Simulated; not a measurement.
# Simulated STM of Pb(100)-(2x1)-Co, hollow site, part 5 of 5

Aim: Tersoff-Hamann images and vacuum spectra of Pb(100)-(2x1)-Co, hollow site.

Plane-wave DFT, PBE-D3(BJ), built-in PAW (the session's first sound run).

So far, work function, upper face (eV): step 2 (relaxing the slab, PBE D3(BJ)) 3.92; step 3 (images and spectra, PBE D3(BJ)) 3.88; step 4 (another functional: hamiltonian.xc = "r2scan") 3.95; step 5 (another functional: hamiltonian.xc = "lda") 4.20.

### Step 7. Varying the input

Level of this step: plane-wave DFT, PBE-D3(BJ), built-in PAW; Tersoff-Hamann images.

Another changed input: it repeats the earlier run that gave the images with scf.mixing.algorithm to msr1, scf.mixing.beta to 0.9 and scf.eigensolver.kind to davidson; its output block differs too.

input.yaml reads:

```yaml
crystal:
  lattice:
    - [7.0003571337, 0.0, 0.0]
    - [0.0, 3.5001785669, 0.0]
    - [0.0, 0.0, 25.677481936]
  atoms:
    - { symbol: Pb, position: [0.25, 0.5, 0.331029344] }
    - { symbol: Pb, position: [0.75, 0.5, 0.331029344] }
    - { symbol: Pb, position: [0.0, 0.0, 0.4274173] }
    - { symbol: Pb, position: [0.5, 0.0, 0.4274173] }
    - { symbol: Pb, position: [0.25, 0.5, 0.5250396657] }
    - { symbol: Pb, position: [0.75, 0.5, 0.5300487236] }
    - { symbol: Pb, position: [-0.0254938523, 0.0, 0.6353466874] }
    - { symbol: Pb, position: [0.5254938523, 0.0, 0.6353466874] }
    - { symbol: Co, position: [0.25, 0.5, 0.6249228967], spin: 2.0 }
magnetization:
  spin_polarized: true
kpoints:
  mp_grid: { grid: [10, 18, 1] }
hamiltonian:
  xc: pbe
  dispersion: d3bj
scf:
  occupations: { method: fermi_dirac, width: 0.05 }
  convergence: { dr2_threshold: 1.0e-09 }
  n_extra_bands: 20
  mixing: { algorithm: msr1, beta: 0.9 }
  eigensolver: { kind: davidson }
efield:
  axis: 3
  dipole_correction: true
  ramp_position: 0.97
  ramp_width: 0.06
output:
  band_densities: [{ e_range: [-1.0, 0] }, { e_range: [0, 1.0] }]
  write_potential: true
  write_density: true
  volumetric_format: npy
```

Launch:

```bash
$ dft run input.yaml --threads 4 --pin off --max-ram 12288MiB --backend cpu --events-out ev --progress --plain --runs-dir out
```

Numbers of over 12 decimals in the logs are rounded to 6 here.

The log of the run:

```text
[...]
Crystal: 9 atoms, lattice volume = 629.163 Å³
Basis set: ecut = 420 eV, 12265 PW (Γ)
Bands: 85, of which v1, the nominal top of the filled ones, is band 65 counted from 1 (64 counted from 0)
Symmetry: 4 space group operations
k-points: 60 of 180
[...]
Starting moments: Σ|m| = 2 μB on 1 of 9 sites
[...]
SCF iter  23: F=-100377.834025 eV  HF=-100377.834025 eV  |F-HF|=7.42e-10  |Δ(HF+E_count)|=  7.28e-11  Δρ=1.97e-7 (↑7.15e-8 ↓1.97e-7)  dr2=5.50e-10  dr2_m=2.37e-11  M=0.573 μB ∫|m|=0.809 μB  ethr=3.15e-12 (applied; sched 1.00e-12)  p=-0.017 e·Å  D=-4.91e-3 V/Å  ΔV_dip=0.13 eV  dr2_dipole=6.69e-11  V_vac-E_F(+/−)=3.88/3.75 eV  ⟨swp⟩=2.0  Hψ=18101  notcnv=0
SCF 1 converged in 23 iterations: F = -100377.834025 eV  dr2 = 5.50e-10
[...]
the search or the solves at the SCF's close seem to have found levels that the self-consistency loop had missed (the run counts 2). By its estimate they hold under 1e-12 electrons; where the run keeps them, the occupations were computed again with them
[...]
SCF converged after 23 iterations
[...]
Magnetization: 0.5732 μB (64.7866 up, 64.2134 down)
Absolute magnetization: 0.8097 μB (∫|ρ↑−ρ↓|, with the PAW one-centre terms)
[...]
Per-site moments (μB) at R_I (Å): [(0.00401698, 1.443824), (0.00028831, 1.443824), (-0.00416529, 1.443824), (-0.00416529, 1.443824), (-0.00801134, 1.057959), (0.0089633, 1.443824), (-0.00398734, 1.079914), (-0.00398734, 1.079914), (0.632292, 1.057959)]
Free energy (F): -100377.834025 eV
[...]
Internal energy: -100377.783900 eV  (E = F + TS)
E sigma→0 (E₀):  -100377.808962 eV
Entropy (-TS):   -0.050125 eV (-5.569 meV/atom)
Fermi energy:    2.268685 eV
Dipole field:    D = -0.004912 V/Å  (p = -0.017078 e·Å, saw-weighted, corrected)
Work function:   Φ+ = 3.8805 eV   Φ− = 3.7544 eV
[...]
--- Band table (eV; the first three rows and the last of 120) ---
  k-point 0 ↑: bands = [... 61 lower, 1.3467, 1.5934, 3.0387, 3.5028, 4.0165, 4.8067, 4.8418, 5.1001, ... 16 higher]
  k-point 1 ↑: bands = [... 61 lower, 1.3351, 1.6091, 3.0663, 3.5240, 3.8995, 4.4232, 4.8866, 5.0897, ... 16 higher]
  k-point 2 ↑: bands = [... 61 lower, 1.3141, 1.6224, 3.1193, 3.4356, 3.5840, 3.6687, 4.8333, 5.0137, ... 16 higher]
  k-point 59 ↓: bands = [... 61 lower, 1.5272, 1.6590, 1.6965, 2.3615, 3.2559, 3.3906, 3.5142, 3.6200, ... 16 higher]
--- Band densities, each state counted as filled ---
  window                                       electrons  max residual (eV)  cut levels
  e_range: [-1, 0]                   3.477778 + 4.222222             4.6e-6           0
  e_range: [0, 1]                    2.766667 + 3.177778             4.8e-4           0
```

It took 17 min on 4 threads of Arm Neoverse N1, shared host; peak memory 5.1 GiB.

This step gave:

```yaml
energy_at_zero_smearing: -100377.8090 eV
total_moment: 0.5732 μB
work_function_upper_face: 3.881 eV
work_function_lower_face: 3.754 eV
dipole_along_the_normal: -0.01708 e·Å
decay_constant_at_minus_1_v: 1.108 Å⁻¹
decay_constant_at_plus_1_v: 1.003 Å⁻¹
step_between_the_vacuum_levels: 0.1261 eV
```

Tip height over the top atom over a1 and a2. Constant current at the density 9.224e-04 e/Å^3, sample bias -1 V.

Ten even steps from '_' (2.17 Å) to '@' (2.67 Å):
```
@@%%##++==------==++##%%@@@@@@@@@@%%%%%%@@@@@@@@
@@%%**++==------==++**%%@@@@@@@@%%%%%%%%%%@@@@@@
%%##**++==========++**##%%@@@@@@%%######%%@@@@@@
%%##**++++======++++**##%%%%%%%%##########%%%%%%
####****++++++++++****####%%%%####******####%%%%
####******************########****++++++****####
******************************++++======++++****
**********######**********++++====------====++++
++******##########******++++==--::::::::::--==++
++++****##########****++++==--::....__....::--==
==++**##############**++====--::..______..::--==
==++**##############**++==--::..__________..::--
==++**##############**++====--::..______..::--==
++++****##########****++++==--::....__....::--==
++******##########******++++==--::::::::::--==++
**********######**********++++====------====++++
******************************++++======++++****
####******************########****++++++****####
####****++++++++++****####%%%%####******####%%%%
%%##**++++======++++**##%%%%%%%%##########%%%%%%
%%##**++==========++**##%%@@@@@@%%######%%@@@@@@
@@%%**++==------==++**%%@@@@@@@@%%%%%%%%%%@@@@@@
@@%%##++==------==++##%%@@@@@@@@@@%%%%%%@@@@@@@@
@@%%##++==------==++##%%@@@@@@@@@@%%%%%%@@@@@@@@
```
Columns: a1 from 0 to 0.958; rows upwards: a2 from 0 to 0.958.

Tip height over the top atom over a1 and a2. Constant current at the density 9.544e-04 e/Å^3, sample bias -1 V, tip polarisation 0.4 along the up spin.

Ten even steps from '0' (2.21 Å) to '9' (2.68 Å):
```
976432123467999998889999
876432223467899988888999
876432223467899987778999
876443334467888877777888
765544444556788776667788
765554445556777665556677
665555555556666554445566
555555555555555443334455
555566666555544322122344
455566666555443211011234
445566666554432210001223
445666666654432100000123
445566666554432210001223
455566666555443211011234
555566666555544322122344
555555555555555443334455
665555555556666554445566
765554445556777665556677
765544444556788776667788
876443334467888877777888
876432223467899987778999
876432223467899988888999
976432123467999998889999
976421112467999998889999
```
Columns: a1 from 0 to 0.958; rows upwards: a2 from 0 to 0.958.

Tip height over the top atom over a1 and a2. Constant current at the density 1.706e-03 e/Å^3, sample bias +1 V.

Ten even steps from '0' (2.23 Å) to '9' (2.62 Å):
```
987543334578999887778899
887554445578899877677899
887655455678888876667888
877665556677888766566788
877766666777887765456778
777777777777777654445677
777778887777766543334566
677888888877665432223456
677889998877654321112345
677899999877654311011345
567899999876543210001234
567899999876543210001234
567899999876543210001234
677899999877654311011345
677889998877654321112345
677888888877665432223456
777778887777766543334566
777777777777777654445677
877766666777887765456778
877665556677888766566788
887655455678888876667888
887554445578899877677899
987543334578999887778899
987543334578999887778899
```
Columns: a1 from 0 to 0.958; rows upwards: a2 from 0 to 0.958.

Tip height over the top atom over a1 and a2. Constant current at the density 1.701e-03 e/Å^3, sample bias +1 V, tip polarisation 0.4 along the up spin.

Ten even steps from '_' (2.23 Å) to '@' (2.62 Å):
```
@@%%##**++======++**##%%@@@@@@%%%%######%%%%@@@@
@@%%##**++======++**##%%@@@@@@%%####**####%%@@@@
%%%%##**++++++++++**##%%%%@@%%%%##******##%%%%@@
%%%%##******++******##%%%%%%%%##****++****##%%%%
%%######**********######%%%%####**++++++**####%%
##############################**++======++**####
########%%%%%%%%%%##########**++==------==++**##
**####%%%%%%%%%%%%%%####****++==--::::::--==++**
**####%%%%@@@@@@%%%%####**++==--::......::--==++
**####%%@@@@@@@@@@%%####**++==--::..__..::--==++
**####%%@@@@@@@@@@%%####**++--::..______..::--++
****##%%@@@@@@@@@@%%##****==--::..______..::--==
**####%%@@@@@@@@@@%%####**++--::..______..::--++
**####%%@@@@@@@@@@%%####**++==--::..__..::--==++
**####%%%%@@@@@@%%%%####**++==--::......::--==++
**####%%%%%%%%%%%%%%####****++==--::::::--==++**
########%%%%%%%%%%##########**++==------==++**##
##############################**++======++**####
%%######**********######%%%%####**++++++**####%%
%%%%##******++******##%%%%%%%%##****++****##%%%%
%%%%##**++++++++++**##%%%%@@%%%%##******##%%%%@@
@@%%##**++======++**##%%@@@@@@%%####**####%%@@@@
@@%%##**++======++**##%%@@@@@@%%%%######%%%%@@@@
@@%%##**====--====**##%%@@@@@@@@%%######%%@@@@@@
```
Columns: a1 from 0 to 0.958; rows upwards: a2 from 0 to 0.958.

| quantity | this run | earlier run | difference |
| --- | --- | --- | --- |
| work function, upper face (eV) | 3.881 | 3.881 | 2.5e-5 |
| work function, lower face (eV) | 3.754 | 3.754 | -3.5e-5 |
| dipole along the normal (e·Å) | -0.01708 | -0.01707 | -8.1e-6 |
| total moment (μB) | 0.5732 | 0.5732 | 6.5e-6 |
| decay constant at -1 V (Å⁻¹) | 1.108 | 1.108 | 6.5e-7 |
| corrugation at -1 V, setpoint from 2.5 Å (Å) | 0.5010 | 0.5010 | -3.2e-7 |
| corrugation at -1 V, setpoint from 2.5 Å, polarised tip (Å) | 0.4628 | 0.4628 | -2.9e-7 |
| decay constant at +1 V (Å⁻¹) | 1.003 | 1.003 | 2.9e-7 |
| corrugation at +1 V, setpoint from 2.5 Å (Å) | 0.3873 | 0.3873 | -2.5e-6 |

Nothing in the table moves by 0.01 in its unit (for the dipole 0.5 % and 5e-5 e·Å). The run took 23 SCF cycles against 16.

### Step 8. Results

```json
{
 "work function": "3.88 eV",
 "filled states, sample bias -0.3 V, setpoint the mean density at 2.5 Å": "corrugation 0.53 Å, highest over Pb",
 "filled states, sample bias -0.3 V, setpoint the mean density at 4 Å": "corrugation 0.14 Å, highest over Pb",
 "filled states, sample bias -1 V, setpoint the mean density at 2.5 Å": "corrugation 0.50 Å, highest over Pb",
 "filled states, sample bias -1 V, setpoint the mean density at 4 Å": "corrugation 0.14 Å, highest over Pb",
 "filled states, sample bias -2 V, setpoint the mean density at 2.5 Å": "corrugation 0.58 Å, highest over Pb",
 "filled states, sample bias -2 V, setpoint the mean density at 4 Å": "corrugation 0.19 Å, highest over Pb",
 "empty states, sample bias +0.3 V, setpoint the mean density at 2.5 Å": "corrugation 0.47 Å, highest over Co",
 "empty states, sample bias +0.3 V, setpoint the mean density at 4 Å": "corrugation 0.24 Å, highest over Co",
 "empty states, sample bias +1 V, setpoint the mean density at 2.5 Å": "corrugation 0.39 Å, highest over Co",
 "empty states, sample bias +1 V, setpoint the mean density at 4 Å": "corrugation 0.14 Å, highest over Co",
 "empty states, sample bias +2 V, setpoint the mean density at 2.5 Å": "corrugation 0.52 Å, highest over Pb",
 "empty states, sample bias +2 V, setpoint the mean density at 4 Å": "corrugation 0.28 Å, highest over Pb"
}
```

What this shows: The bright spots lie over Pb in the filled states and over Co or, by bias and height, over Pb in the empty states, with corrugations from 0.14 to 0.58 Å. Between 3 and 5 Å the density falls as exp(−2κz) with κ from 0.89 to 1.14 Å⁻¹, so the current drops by a factor of 5.9 to 9.8 per ångström. A spin-polarised tip changes the corrugation; over all biases run the largest change is from 0.53 to 0.48 Å. The Tersoff-Hamann model takes an s-wave tip and leaves out forces between tip and sample. Images nearer than 3 Å are at the edge of what it can describe. The in-plane cell was held at the value typed in, not relaxed. The magnetic order is the one reached from the typed start; other orders were not compared. Spin-orbit coupling is left out, which matters for the bands of elements this heavy.

[Logs are printed without paths, hosts, clocks, repeated set-up lines and the standing remarks that a program may print on its own settings, such as how far it seeks lower states.]

[Hosts, paths, dates, database ids (printed as entryN), source tags and the programs' standing remarks are cut or masked in the printed files.]
